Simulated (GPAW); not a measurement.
Two runs on K3LiCl4 (ordered alloy, started on the rocksalt lattice) (Pm-3m).

The structure was built from a prototype and need not be the compound's stable phase.

```xyz
8
Lattice="6.1821 0.0000 0.0000 0.0000 6.1821 0.0000 0.0000 0.0000 6.1821" Properties=species:S:1:pos:R:3 pbc="T T T"
Li    0.0000    0.0000    0.0000
Cl    3.0910    3.0910    3.0910
K     3.0910    3.0910    0.0000
Cl    0.0000    0.0000    3.0910
K     3.0910    0.0000    3.0910
Cl    0.0000    3.0910    0.0000
K     0.0000    3.0910    3.0910
Cl    3.0910    0.0000    0.0000
```

The structure was relaxed with PBE. The structure type comes from a generator and need not be one that this composition takes. The runs that relaxed it are not among those shown.

The first (GPAW, G0W0 on PBE, PAW, 2×2×2 mesh, 249 bands, screening to 60 eV, Godby-Needs plasmon pole) moved the gap on the mesh from 4.70 eV to 7.20 eV.

**Question.** What gap does the second give (GPAW, one-shot HSE06 on PBE, PAW, 2×2×2 mesh, static)?

5.95 eV, that is −1.25 eV from the first. A hybrid holds a fixed share of exchange, and no screening is computed.

The 2×2×2 mesh is coarse for this cell, which bears on the long-range parts of exchange and screening.

Measured cost of this study's runs, whether or not they are used above (GPAW, K3LiCl4, 8 atoms, cutoff 600 eV), all on 4 MPI ranks of Arm Neoverse V1, shared host:

| run | level | k-mesh | bands | screening cutoff | frequencies | wall time |
| --- | --- | --- | --- | --- | --- | --- |
| SCF | PBE | 4×4×4 | – | – | – | 61 s |
| states at fixed density | PBE | 2×2×2 | 546 | – | – | 6 min |
| G0W0 | PBE | 2×2×2 | 249 | 60 eV | plasmon pole | 48 s |
| hybrid levels | HSE06 on PBE | 2×2×2 | – | – | – | 4.2 s |

Each time is that of one step. Some steps read the files of earlier runs, which need not all be listed here.

[Paths, hosts, dates, memory and timing lines, banners, echoed tables and standing remarks are left out of the program output.]

[Logs are printed without paths, hosts, clocks, repeated set-up lines and the standing remarks that a program may print on its own settings, such as how far it seeks lower states.]

[Runs of the session that timed out or met a known fault of the program may be left out.]

[Hosts, paths, dates, database ids (printed as entryN), source tags and the programs' standing remarks are cut or masked in the printed files.]
